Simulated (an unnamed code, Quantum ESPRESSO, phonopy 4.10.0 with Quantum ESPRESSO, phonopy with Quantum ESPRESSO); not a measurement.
## LiSc (Pm-3m): what a setting does to phonons from forces

Wanted: convergence of finite-displacement phonons of LiSc (Pm-3m).

Program: Quantum ESPRESSO 7.5. Level of theory: DFT LDA, plane waves, GBRV ultrasoft pseudopotentials (first level). Results are calculated unless marked as measured.

The structure was built from a prototype and need not be the compound's stable phase.

## Step 1: Starting point

The structure is cubic, space group Pm-3m (No. 221). Conventional cell: a = 3.231 Å, b = 3.231 Å, c = 3.231 Å, α = 90.00°, β = 90.00°, γ = 90.00°. Sc has 8 Li at 2.80 Å nearest. Li has 8 Sc at 2.80 Å nearest. Farther neighbours are not listed.

As a file:

```cif
data_structure
_symmetry_space_group_name_H-M 'Pm-3m'
_symmetry_Int_Tables_number 221
_cell_length_a 3.2313
_cell_length_b 3.2313
_cell_length_c 3.2313
_cell_angle_alpha 90.000
_cell_angle_beta 90.000
_cell_angle_gamma 90.000
_cell_volume 33.74
loop_
_atom_site_label
_atom_site_type_symbol
_atom_site_symmetry_multiplicity
_atom_site_Wyckoff_symbol
_atom_site_fract_x
_atom_site_fract_y
_atom_site_fract_z
_atom_site_occupancy
Sc1 Sc 1 b 0.50000 0.50000 0.50000 1
Li1 Li 1 a 0.00000 0.00000 0.00000 1
```

## Step 2: A probe with smearing

A cheap run with smearing and empty bands tells whether the crystal has a gap, which sets the smearing width and the k meshes later on.

This step: DFT LDA, scalar-relativistic, plane waves, PAW; PAW set soft_1 (unnamed code).

Contents of input.yaml:

```yaml
crystal:
  lattice:
    - [3.23133, 0.0, 0.0]
    - [0.0, 3.23133, 0.0]
    - [0.0, 0.0, 3.23133]
  atoms:
    - { symbol: Sc, position: [0.5, 0.5, 0.5] }
    - { symbol: Li, position: [0.0, 0.0, 0.0] }
kpoints:
  mp_grid: { grid: [6, 6, 6] }
hamiltonian:
  xc: lda
  pseudopotentials: { kind: paw, paw: { folder: soft_1 }, xc_functional: pbe }
scf:
  occupations: { method: gaussian, width: 0.1 }
output:
  forces: true
  stress: true
  eigenvalues: true
```

Launch:

```console
$ dft run input.yaml --threads 4 --pin off --max-ram 9216MiB --backend cpu --events-out ev --progress --plain --runs-dir out
```

Numbers of over 12 decimals in the logs are rounded to 6 here.

The program printed:

```text
Engine: dft, aarch64-unknown-linux-gnu
Pseudopotentials: kind: paw
Pseudopotential: Sc, paw, valence charge 11, recommended cutoff 420 eV (normal), soft_1/Sc.paw
Pseudopotential: Li, paw, valence charge 3, recommended cutoff 420 eV (normal), soft_1/Li.paw
Functional definition: SPW92
  exchange = slater_x
  correlation = pw_c
Crystal: 2 atoms, lattice volume = 33.740 Å³
Basis set: ecut = 420 eV, 691 PW (Γ)
Bands: 11, of which v1, the nominal top of the filled ones, is band 7 counted from 1 (6 counted from 0)
Symmetry: 48 space group operations
Space group: Pm-3m (ITA 221), of the structure as read, at distance tolerance 3.2e-5 Å
k-points: 20 of 216
Non-local potential: Sc, projectors of the file, l = 0: 3, l = 1: 2, l = 2: 3, l = 3: 1
Non-local potential: Li, projectors of the file, l = 0: 3, l = 1: 2, l = 2: 1
PAW form: soft (Blöchl's): semilocal exchange-correlation on the pseudo side does not see the compensation charge
[...]
E_ewald      = -939.772679
  E_core_change = 0.304923  (= ΣΔE_core)
  E_smearing   = -0.012879  (= −TS)
  E_closure    = 0.000000  (closes the sum)
  Σ components = -2290.059720   (vs F -2290.059720, Δ=0.00e0)
--- Forces (eV/Å), atoms counted from 1 ---
  atom   1  Sc     0.00000000     0.00000000     0.00000000
  atom   2  Li    -0.00000000     0.00000000     0.00000000
  max |Σ_I F_I| component: 3.03e-29 eV/Å
--- Stress (GPa, compression-positive) ---
        7.892702      -0.000000       0.000000
       -0.000000       7.892702       0.000000
        0.000000       0.000000       7.892702
  P = ⅓ Tr σ = 7.8927 GPa (78.927 kbar)
--- Band table (eV; the first three rows and the last of 20) ---
  k-point 0: bands = [... 3 lower, -20.0397, -20.0397, 2.8755, 7.5207, 7.5207, 10.8973, 10.8973, 10.8973]
  k-point 1: bands = [... 3 lower, -20.0339, -20.0339, 3.2471, 7.5532, 7.6569, 10.3771, 10.3771, 10.9308]
  k-point 2: bands = [... 3 lower, -20.0225, -20.0225, 4.1584, 7.3483, 7.9542, 9.6367, 9.6367, 10.9987]
  k-point 19: bands = [... 3 lower, -20.2278, -20.2278, 6.5952, 6.5952, 6.5952, 11.7884, 11.7884, 13.1819]
[key lines of the parts left out:]
SCF converged after 7 iterations
Free energy (F): -2290.059720 eV
Fermi energy:    7.609157 eV
```

Wall time 0.66 s (4 threads of Arm Neoverse V2, shared host); peak memory 0.25 GiB.

Worked out from the results:

| Item | Value |
| --- | --- |
| pressure | 7.893 GPa |
| volume per atom | 16.87 Å³ |
| gap on the k-mesh | 0 eV |

No gap opens on this mesh, so smearing is kept; the start stands at 7.9 GPa.

## Step 3: The level's own cell, Quantum ESPRESSO LDA

A level has its own equilibrium cell, which is sought here. Plane waves with GBRV ultrasoft potentials: the basis doesn't move with the atoms and converges with the cutoff.

This step: DFT LDA, plane waves, GBRV ultrasoft pseudopotentials (Quantum ESPRESSO 7.5).

Contents of relax.py:

```python
import os
import numpy as np
from ase.io import read, write
from ase.calculators.espresso import Espresso, EspressoProfile
from ase.constraints import FixSymmetry
from ase.optimize import BFGS
from ase.filters import FrechetCellFilter

def calculator(label):
    return Espresso(profile=EspressoProfile(command='mpirun -n 4 pw.x -nk 4', pseudo_dir=os.path.abspath('pseudo')), directory=label,
                    pseudopotentials={'Sc': 'Sc.upf', 'Li': 'Li.upf'}, kpts=(14, 14, 14),
                    input_data=dict(ecutwfc=78.0, ecutrho=468.0, occupations='smearing', smearing='fd', degauss=0.00735, conv_thr=1e-10,
                                    mixing_beta=0.7, electron_maxstep=200, tprnfor=True, tstress=True, disk_io='none'))

atoms = read('POSCAR')
atoms.set_constraint(FixSymmetry(atoms, symprec=1e-3))
atoms.calc = calculator('relax')
opt = BFGS(FrechetCellFilter(atoms), trajectory='relax.traj')
if not opt.run(fmax=0.002, steps=80):
    raise RuntimeError('relaxation not converged')
print('cell', atoms.cell.cellpar().round(4), 'volume per atom', round(atoms.get_volume() / len(atoms), 4))
```

Contents of POSCAR:

```
Sc Li
 1.0000000000000000
     3.2313299999999998    0.0000000000000000    0.0000000000000000
     0.0000000000000000    3.2313299999999998    0.0000000000000000
     0.0000000000000000    0.0000000000000000    3.2313299999999998
 Sc  Li 
   1   1
Direct
  0.5000000000000000  0.5000000000000000  0.5000000000000000
  0.0000000000000000  0.0000000000000000  0.0000000000000000
```

Launch:

```console
$ python relax.py
```

The program printed:

```text
[clock times left out]
Step          Energy          fmax
BFGS:    0    -1477.076312        0.833633
BFGS:    1    -1477.104186        0.725822
BFGS:    2    -1477.196708        0.059041
BFGS:    3    -1477.197510        0.006614
BFGS:    4    -1477.197519        0.000954
cell [ 3.3971  3.3971  3.3971 90.     90.     90.    ] volume per atom 19.6024
```

The steps of the relaxation:

| step | energy less that of the first step (eV) | volume (Å³) |
| --- | --- | --- |
| 1 | 0.0000 | 33.74 |
| 2 | -0.0279 | 34.35 |
| 3 | -0.1204 | 38.74 |
| 4 | -0.1212 | 39.15 |
| 5 | -0.1212 | 39.20 |

| conventional cell, symmetrised | before | after | change |
| --- | --- | --- | --- |
| a (Å) | 3.231 | 3.397 | +5.1 % |
| b (Å) | 3.231 | 3.397 | +5.1 % |
| c (Å) | 3.231 | 3.397 | +5.1 % |
| volume (Å³/atom) | 16.87 | 19.60 | +16.2 % |

The relaxed structure:

```
CELL_PARAMETERS angstrom
3.39714 0.00000 0.00000
0.00000 3.39714 0.00000
0.00000 0.00000 3.39714
ATOMIC_POSITIONS crystal
Sc 0.50000 0.50000 0.50000
Li 0.00000 0.00000 0.00000
```

Numbers from this step:

- volume per atom: 19.60 Å³

The cutoff is raised for this step, since the stress converges more slowly than the forces and a low one would shrink the cell.

## Step 4: Forces on displaced atoms, cutoff 58 Ry

At the zone centre all cells move alike, so single atoms of the unit cell are moved, by 0.02 Å along the few directions that symmetry leaves unlike.

Contents of forces.py:

```python
import os
import numpy as np
from ase.io import read, write
from ase.calculators.espresso import Espresso, EspressoProfile
from glob import glob

def calculator(label):
    return Espresso(profile=EspressoProfile(command='mpirun -n 4 pw.x -nk 4', pseudo_dir=os.path.abspath('pseudo')), directory=label,
                    pseudopotentials={'Sc': 'Sc.upf', 'Li': 'Li.upf'}, kpts=(14, 14, 14),
                    input_data=dict(ecutwfc=58.0, ecutrho=348.0, occupations='smearing', smearing='fd', degauss=0.00735, conv_thr=1e-10,
                                    mixing_beta=0.7, electron_maxstep=200, tprnfor=True, tstress=False, disk_io='none'))

forces = []
for name in sorted(glob('POSCAR-*')):
    atoms = read(name, format='vasp')
    atoms.calc = calculator(name.replace('POSCAR', 'disp'))
    forces.append(atoms.get_forces())
    print(name, 'energy', round(atoms.get_potential_energy(), 6), 'eV  largest force', round(float(abs(forces[-1]).max()), 5), 'eV/A', flush=True)
np.save('forces.npy', np.array(forces))
```

Contents of POSCAR:

```
Sc Li
 1.0000000000000000
     3.3971399000000013    0.0000000000000000    0.0000000000000000
     0.0000000000000000    3.3971399000000013    0.0000000000000000
     0.0000000000000000    0.0000000000000000    3.3971399000000013
 Sc  Li 
   1   1
Direct
  0.5000000000000000  0.5000000000000000  0.5000000000000000
  0.0000000000000000  0.0000000000000000  0.0000000000000000
```

Contents of displace.py:

```python
import phonopy
from phonopy.interface.calculator import read_crystal_structure, write_supercells_with_displacements

cell, info = read_crystal_structure('POSCAR', interface_mode='vasp')
ph = phonopy.Phonopy(cell, supercell_matrix=[1, 1, 1], primitive_matrix='P')
ph.generate_displacements(distance=0.02)
write_supercells_with_displacements('vasp', ph.supercell, ph.supercells_with_displacements)
ph.save('phonopy_disp.yaml')
print(len(ph.supercells_with_displacements), 'displaced supercells of', len(ph.supercell), 'atoms')
```

Launch:

```console
$ python displace.py
$ python forces.py
```

The program printed:

```text
POSCAR-001 energy -1477.195836 eV  largest force 0.06082 eV/A
POSCAR-002 energy -1477.195869 eV  largest force 0.06077 eV/A
```

Hardware: 4 MPI ranks.

The largest force component is 0.061 eV/Å. The forces are taken at 58 Ry, well under the cutoff of the relaxation, so they carry a larger basis error.

## Step 5: From forces to phonons, cutoff 58 Ry

Forces over shifts give the constants, symmetry fills in the rest, and the drift of the forces is removed so that the acoustic modes vanish at Γ.

Contents of phonons.py:

```python
import numpy as np
import phonopy

ph = phonopy.load('phonopy_disp.yaml', produce_fc=False, is_nac=False)
f = np.load('forces.npy')
ph.forces = f - f.mean(axis=1, keepdims=True)
ph.produce_force_constants()
ph.symmetrize_force_constants()
ph.run_qpoints([[0, 0, 0]])
print('THz', np.round(ph.qpoints.frequencies[0], 3))
ph.set_irreps([0, 0, 0], degeneracy_tolerance=0.05)
ph.show_irreps()
```

Launch:

```console
$ python phonons.py
```

The program printed:

```text
THz [-0.     0.     0.    11.115 11.115 11.115]

-------------------------------
  Irreducible representations
-------------------------------
q-point: [0. 0. 0.]
Point group: m-3m
Point group at q-point: m-3m

Original rotation matrices:

     1         2         3         4         5         6
 --------  --------  --------  --------  --------  --------
  1  0  0  -1  0  0   0 -1  0   0  1  0  -1  0  0   1  0  0
  0  1  0   0 -1  0   1  0  0  -1  0  0   0 -1  0   0  1  0
  0  0  1   0  0 -1   0  0  1   0  0 -1   0  0  1   0  0 -1

     7         8         9        10        11        12
 --------  --------  --------  --------  --------  --------
  0  1  0   0 -1  0   1  0  0  -1  0  0   0 -1  0   0  1  0
 -1  0  0   1  0  0   0 -1  0   0  1  0  -1  0  0   1  0  0
  0  0  1   0  0 -1   0  0 -1   0  0  1   0  0 -1   0  0  1

    13        14        15        16        17        18
 --------  --------  --------  --------  --------  --------
 -1  0  0   1  0  0   0  1  0   0 -1  0   0  0  1   0  0 -1
  0  1  0   0 -1  0   1  0  0  -1  0  0   1  0  0  -1  0  0
  0  0 -1   0  0  1   0  0 -1   0  0  1   0  1  0   0 -1  0

    19        20        21        22        23        24
 --------  --------  --------  --------  --------  --------
  0  0  1   0  0 -1   0  0  1   0  0 -1   0  0  1   0  0 -1
  0 -1  0   0  1  0  -1  0  0   1  0  0   0  1  0   0 -1  0
  1  0  0  -1  0  0   0 -1  0   0  1  0  -1  0  0   1  0  0

    25        26        27        28        29        30
 --------  --------  --------  --------  --------  --------
  0  0 -1   0  0  1   0  0 -1   0  0  1   0  0 -1   0  0  1
  1  0  0  -1  0  0   0 -1  0   0  1  0  -1  0  0   1  0  0
  0 -1  0   0  1  0  -1  0  0   1  0  0   0  1  0   0 -1  0

    31        32        33        34        35        36
 --------  --------  --------  --------  --------  --------
  0  0 -1   0  0  1   0  1  0   0 -1  0   1  0  0  -1  0  0
[...]
37        38        39        40        41        42
 --------  --------  --------  --------  --------  --------
[...]
43        44        45        46        47        48
 --------  --------  --------  --------  --------  --------
[...]
Transformation matrix:

 1.000  0.000  0.000
 0.000  1.000  0.000
 0.000  0.000  1.000

Rotation matrices after transformation matrix:

     E         i        C4        S4       C4^2       sgh
 --------  --------  --------  --------  --------  --------
[...]
C4        S4       C4^2       sgh       C2        sgd
 --------  --------  --------  --------  --------  --------
[...]
C4^2       sgh       C2        sgd       C3        S6
 --------  --------  --------  --------  --------  --------
[...]
C2        sgd       C3        S6        C4        S4
 --------  --------  --------  --------  --------  --------
[...]
C3        S6        C2        sgd       C3        S6
 --------  --------  --------  --------  --------  --------
[...]
C4        S4        C3        S6        C4        S4
 --------  --------  --------  --------  --------  --------
[...]
0  1  0   0 -1  0   0  0  1   0  0 -1   0  0  1   0  0 -1
  1  0  0  -1  0  0   1  0  0  -1  0  0   0 -1  0   0  1  0

    C3        S6        C2        sgd       C3        S6
 --------  --------  --------  --------  --------  --------
  0 -1  0   0  1  0  -1  0  0   1  0  0   0 -1  0   0  1  0
  0  0  1   0  0 -1   0  0  1   0  0 -1   0  0 -1   0  0  1
 -1  0  0   1  0  0   0  1  0   0 -1  0   1  0  0  -1  0  0

    C2        sgd       C3        S6        C4        S4
 --------  --------  --------  --------  --------  --------
 -1  0  0   1  0  0   0  1  0   0 -1  0   1  0  0  -1  0  0
  0  0 -1   0  0  1   0  0 -1   0  0  1   0  0 -1   0  0  1
  0 -1  0   0  1  0  -1  0  0   1  0  0   0  1  0   0 -1  0

Character table:

  1 (  -0.000): T1u
    ( 3,   0.0) ( 3, 180.0) ( 1,   0.0) ( 1, 180.0) ( 1, 180.0) ( 1,   0.0)
    ( 1,   0.0) ( 1, 180.0) ( 1, 180.0) ( 1,   0.0) ( 1, 180.0) ( 1,   0.0)
    ( 1, 180.0) ( 1,   0.0) ( 1, 180.0) ( 1,   0.0) ( 0,   0.0) ( 0,   0.0)
    ( 1, 180.0) ( 1,   0.0) ( 0,   0.0) ( 0,   0.0) ( 1,   0.0) ( 1, 180.0)
    ( 0,   0.0) ( 0,   0.0) ( 1, 180.0) ( 1,   0.0) ( 0,   0.0) ( 0,   0.0)
    ( 1,   0.0) ( 1, 180.0) ( 0,   0.0) ( 0,   0.0) ( 1,   0.0) ( 1, 180.0)
    ( 0,   0.0) ( 0,   0.0) ( 1, 180.0) ( 1,   0.0) ( 0,   0.0) ( 0,   0.0)
    ( 1, 180.0) ( 1,   0.0) ( 0,   0.0) ( 0,   0.0) ( 1,   0.0) ( 1, 180.0)

  4 (  11.115): T1u
    ( 3,   0.0) ( 3, 180.0) ( 1,   0.0) ( 1, 180.0) ( 1, 180.0) ( 1,   0.0)
    ( 1,   0.0) ( 1, 180.0) ( 1, 180.0) ( 1,   0.0) ( 1, 180.0) ( 1,   0.0)
    ( 1, 180.0) ( 1,   0.0) ( 1, 180.0) ( 1,   0.0) ( 0,   0.0) ( 0,   0.0)
    ( 1, 180.0) ( 1,   0.0) ( 0,   0.0) ( 0,   0.0) ( 1,   0.0) ( 1, 180.0)
    ( 0,   0.0) ( 0,   0.0) ( 1, 180.0) ( 1,   0.0) ( 0,   0.0) ( 0,   0.0)
    ( 1,   0.0) ( 1, 180.0) ( 0,   0.0) ( 0,   0.0) ( 1,   0.0) ( 1, 180.0)
    ( 0,   0.0) ( 0,   0.0) ( 1, 180.0) ( 1,   0.0) ( 0,   0.0) ( 0,   0.0)
    ( 1, 180.0) ( 1,   0.0) ( 0,   0.0) ( 0,   0.0) ( 1,   0.0) ( 1, 180.0)
```

Numbers from this step:

```yaml
highest_optical_zone_centre_mode_no_lo_to_term: 370.8 cm⁻¹
lowest_optical_zone_centre_mode: 370.8 cm⁻¹
```

No LO-TO term; unit eigenvectors of the mass-weighted matrix. The modes at Γ (shares of kinetic energy by element, %):

| mode | frequency (cm⁻¹) | symmetry | Sc % | Li % |
| --- | --- | --- | --- | --- |
| 1 | 0.0 | T1u | 87 | 13 |
| 2 | 0.0 | T1u | 87 | 13 |
| 3 | 0.0 | T1u | 87 | 13 |
| 4 | 370.8 | T1u | 13 | 87 |
| 5 | 370.8 | T1u | 13 | 87 |
| 6 | 370.8 | T1u | 13 | 87 |

Displacements in mode 5 (370.8 cm⁻¹), the largest set to 1:
```
Sc1  0.00 -0.15  0.00
Li2  0.00  1.00  0.00
```

The lowest optical mode at Γ lies at 371 cm⁻¹.

## Step 6: Forces on displaced atoms, cutoff 18 Ry

The cutoff sets the plane-wave basis or, with atomic orbitals, the real-space grid on which the energy ripples as atoms move; second derivatives magnify both errors, so it is scanned.

forces.py: that of step 4 with these lines changed.

```diff
@@ -8,4 +8,4 @@
     return Espresso(profile=EspressoProfile(command='mpirun -n 4 pw.x -nk 4', pseudo_dir=os.path.abspath('pseudo')), directory=label,
-                    pseudopotentials={'Sc': 'Sc.upf', 'Li': 'Li.upf'}, kpts=(14, 14, 14),
-                    input_data=dict(ecutwfc=58.0, ecutrho=348.0, occupations='smearing', smearing='fd', degauss=0.00735, conv_thr=1e-10,
+                    pseudopotentials={'Sc': 'Sc.upf', 'Li': 'Li.upf'}, kpts=(12, 12, 12),
+                    input_data=dict(ecutwfc=18.0, ecutrho=108.0, occupations='smearing', smearing='fd', degauss=0.00735, conv_thr=1e-10,
                                     mixing_beta=0.7, electron_maxstep=200, tprnfor=True, tstress=False, disk_io='none'))
```

POSCAR is that of step 4.

displace.py is that of step 4.

Launch:

```console
$ python displace.py
$ python forces.py
```

The program printed:

```text
POSCAR-001 energy -1475.723686 eV  largest force 0.06486 eV/A
POSCAR-002 energy -1475.723598 eV  largest force 0.06502 eV/A
```

Hardware: 4 MPI ranks.

The largest force component is 0.065 eV/Å.

## Step 7: From forces to phonons, cutoff 18 Ry

phonons.py is that of step 5.

Launch:

```console
$ python phonons.py
```

The program printed:

```text
THz [-0.    -0.     0.    11.489 11.489 11.489]

-------------------------------
  Irreducible representations
-------------------------------
q-point: [0. 0. 0.]
Point group: m-3m
Point group at q-point: m-3m

Original rotation matrices:

     1         2         3         4         5         6
 --------  --------  --------  --------  --------  --------
  1  0  0  -1  0  0   0 -1  0   0  1  0  -1  0  0   1  0  0
  0  1  0   0 -1  0   1  0  0  -1  0  0   0 -1  0   0  1  0
  0  0  1   0  0 -1   0  0  1   0  0 -1   0  0  1   0  0 -1

     7         8         9        10        11        12
 --------  --------  --------  --------  --------  --------
[...]
13        14        15        16        17        18
 --------  --------  --------  --------  --------  --------
[...]
37        38        39        40        41        42
[...]
43        44        45        46        47        48
[...]
Transformation matrix:

 1.000  0.000  0.000
 0.000  1.000  0.000
 0.000  0.000  1.000

[...]
C4        S4       C4^2       sgh       C2        sgd
[...]
C4^2       sgh       C2        sgd       C3        S6
[...]
C2        sgd       C3        S6        C4        S4
[...]
C3        S6        C2        sgd       C3        S6
[...]
C4        S4        C3        S6        C4        S4
[...]
C3        S6        C2        sgd       C3        S6
 --------  --------  --------  --------  --------  --------
[...]
C2        sgd       C3        S6        C4        S4
 --------  --------  --------  --------  --------  --------
[...]
0  0 -1   0  0  1   0  0 -1   0  0  1   0  0 -1   0  0  1
  0 -1  0   0  1  0  -1  0  0   1  0  0   0  1  0   0 -1  0

Character table:

  1 (  -0.000): T1u
    ( 3,   0.0) ( 3, 180.0) ( 1,   0.0) ( 1, 180.0) ( 1, 180.0) ( 1,   0.0)
    ( 1,   0.0) ( 1, 180.0) ( 1, 180.0) ( 1,   0.0) ( 1, 180.0) ( 1,   0.0)
    ( 1, 180.0) ( 1,   0.0) ( 1, 180.0) ( 1,   0.0) ( 0,   0.0) ( 0,   0.0)
[...]
4 (  11.489): T1u
[...]
( 0,   0.0) ( 0,   0.0) ( 1, 180.0) ( 1,   0.0) ( 0,   0.0) ( 0,   0.0)
    ( 1, 180.0) ( 1,   0.0) ( 0,   0.0) ( 0,   0.0) ( 1,   0.0) ( 1, 180.0)
```

The highest optical mode goes from 371 cm⁻¹ in the first run to 383 cm⁻¹ in the same cell.

## Step 8: Side by side: Quantum ESPRESSO LDA GBRV ultrasoft 58 (own cell) and Quantum ESPRESSO LDA GBRV ultrasoft 18

Both runs label their modes, so like is set beside like.

Worked out from the results:

| Quantity | Value |
| --- | --- |
| root-mean-square difference | 12.45 cm⁻¹ |
| largest difference | 12.45 cm⁻¹ |

Optical modes, paired by symmetry label. Frequencies side by side, by row:

| q (reciprocal lattice) | mode | Quantum ESPRESSO LDA GBRV ultrasoft 58 (own cell) (cm⁻¹) | Quantum ESPRESSO LDA GBRV ultrasoft 18 (cm⁻¹) |
| --- | --- | --- | --- |
| 0 0 0 | 4 | 370.8 | 383.2 |
| 0 0 0 | 5 | 370.8 | 383.2 |
| 0 0 0 | 6 | 370.8 | 383.2 |

The largest difference on the solved modes is 12.4 cm⁻¹, 3.4 % of the first level's highest frequency, on a mode that goes from 371 to 383 cm⁻¹.

## Step 9: Displaced cells, cutoff 27 Ry

forces.py: that of step 6 with these lines changed.

```diff
@@ -9,3 +9,3 @@
                     pseudopotentials={'Sc': 'Sc.upf', 'Li': 'Li.upf'}, kpts=(12, 12, 12),
-                    input_data=dict(ecutwfc=18.0, ecutrho=108.0, occupations='smearing', smearing='fd', degauss=0.00735, conv_thr=1e-10,
+                    input_data=dict(ecutwfc=27.0, ecutrho=162.0, occupations='smearing', smearing='fd', degauss=0.00735, conv_thr=1e-10,
                                     mixing_beta=0.7, electron_maxstep=200, tprnfor=True, tstress=False, disk_io='none'))
```

POSCAR is that of step 6.

displace.py is that of step 6.

Launch:

```console
$ python displace.py
$ python forces.py
```

The program printed:

```text
POSCAR-001 energy -1477.134183 eV  largest force 0.06078 eV/A
POSCAR-002 energy -1477.134074 eV  largest force 0.06059 eV/A
```

The largest force component is 0.061 eV/Å.

(Part 1 of 2 ends here.)

[Host names and launcher messages were left out of these logs when they were recorded.]

[Logs are printed without paths, hosts, clocks, repeated set-up lines and the standing remarks that a program may print on its own settings, such as how far it seeks lower states.]

[Hosts, paths, dates, database ids (printed as entryN), source tags and the programs' standing remarks are cut or masked in the printed files.]
